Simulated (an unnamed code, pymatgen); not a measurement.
# LaFe2Pb2: calculated diffraction lines

Space group I4/mmm (no. 139), a = 4.3148 Å, c = 12.0229 Å.

| site | atom | x | y | z |
| --- | --- | --- | --- | --- |
| 4e | Pb | 0 | 0 | 0.3758 |
| 2a | La | 0 | 0 | 0 |
| 4d | Fe | 0 | 1/2 | 1/4 |

The structure is made up (other elements in a known structure type) and was relaxed with DFT (PBEsol) in that symmetry; it need not be stable.

Q: Which lines appear with neutrons of λ = 1.594 Å between 0° and 85°, and how strong are they (lines of intensity 2 or more; isotropic B of 0.26 Å² (Pb), 0.31 Å² (La) and 0.36 Å² (Fe))?

```tsv
2θ (°)	d (Å)	I	hkl
15.238	6.0114	17.6	002
22.635	4.0612	7.8	101
30.285	3.0511	5.6	110
30.753	3.0057	2.8	004
31.497	2.9364	71.0	103
34.068	2.7207	100.0	112
43.360	2.1574	90.5	200
43.705	2.1412	73.4	114
44.599	2.1004	39.1	105
46.219	2.0306	8.3	202
46.874	2.0038	2.3	006
49.456	1.9053	3.6	211
54.096	1.7527	3.9	204
54.569	1.7386	52.3	213
56.830	1.6749	37.4	116
62.992	1.5255	47.7	220
63.954	1.5050	42.5	215
64.055	1.5029	23.2	008
65.231	1.4787	4.6	222
65.754	1.4682	5.2	206
71.480	1.3645	2.6	310
71.730	1.3603	2.4	224
72.135	1.3537	16.9	303
72.480	1.3482	2.6	118
73.592	1.3306	53.0	312
79.804	1.2424	55.9	314
80.436	1.2343	15.4	305
80.528	1.2332	67.2	208
82.085	1.2138	3.8	226
```

The strongest lines are 112 at 34.07°, 200 at 43.36° and 114 at 43.70°. These are simulated lines (pymatgen; kinematic powder neutron diffraction, constant wavelength, bound coherent scattering lengths of natural elements, Lorentz factor 1/(sin² θ cos θ), nuclear scattering alone).

Intensity goes as |F|² × multiplicity × Lorentz factor, with F = Σ b exp(−B s²) × Σ exp 2πi(hx + ky + lz) over the elements, s = sin θ/λ (b in fm):

| hkl | s (Å⁻¹) | Pb: b·T × phase sum | La: b·T × phase sum | Fe: b·T × phase sum | abs F | m | L | I |
| --- | --- | --- | --- | --- | --- | --- | --- | --- |
| 112 | 0.184 | 9.32 × (0.04) | 8.15 × (2.00) | 9.34 × (4.00) | 54.0 | 8 | 12.2 | 100.0 |
| 004 | 0.166 | 9.34 × (-4.00) | 8.17 × (2.00) | 9.36 × (4.00) | 16.4 | 2 | 14.8 | 2.8 |
| 211 | 0.262 | 9.24 × (-2.84) | 8.07 × (2.00) | 9.22 × (0.00) | 10.1 | 16 | 6.3 | 3.6 |

For 112, |F| is 59 % of what all atoms in phase would give; for 211 it is 11 %.

Run times and hardware (LaFe2Pb2), all on 4 threads of Arm Neoverse V2, shared host:

| program | run | level | atoms | k-mesh | cutoff | wall time |
| --- | --- | --- | --- | --- | --- | --- |
| pymatgen | neutron powder pattern | – | – | – | – | 1.1 s |
| unnamed code | cell relaxation | PBEsol, spin-polarised | 5 | 8×8×8 | 420 eV | 91 s |

[Logs are printed without paths, hosts, clocks, repeated set-up lines and the standing remarks that a program may print on its own settings, such as how far it seeks lower states.]

[A formula made up here can match a known compound.]
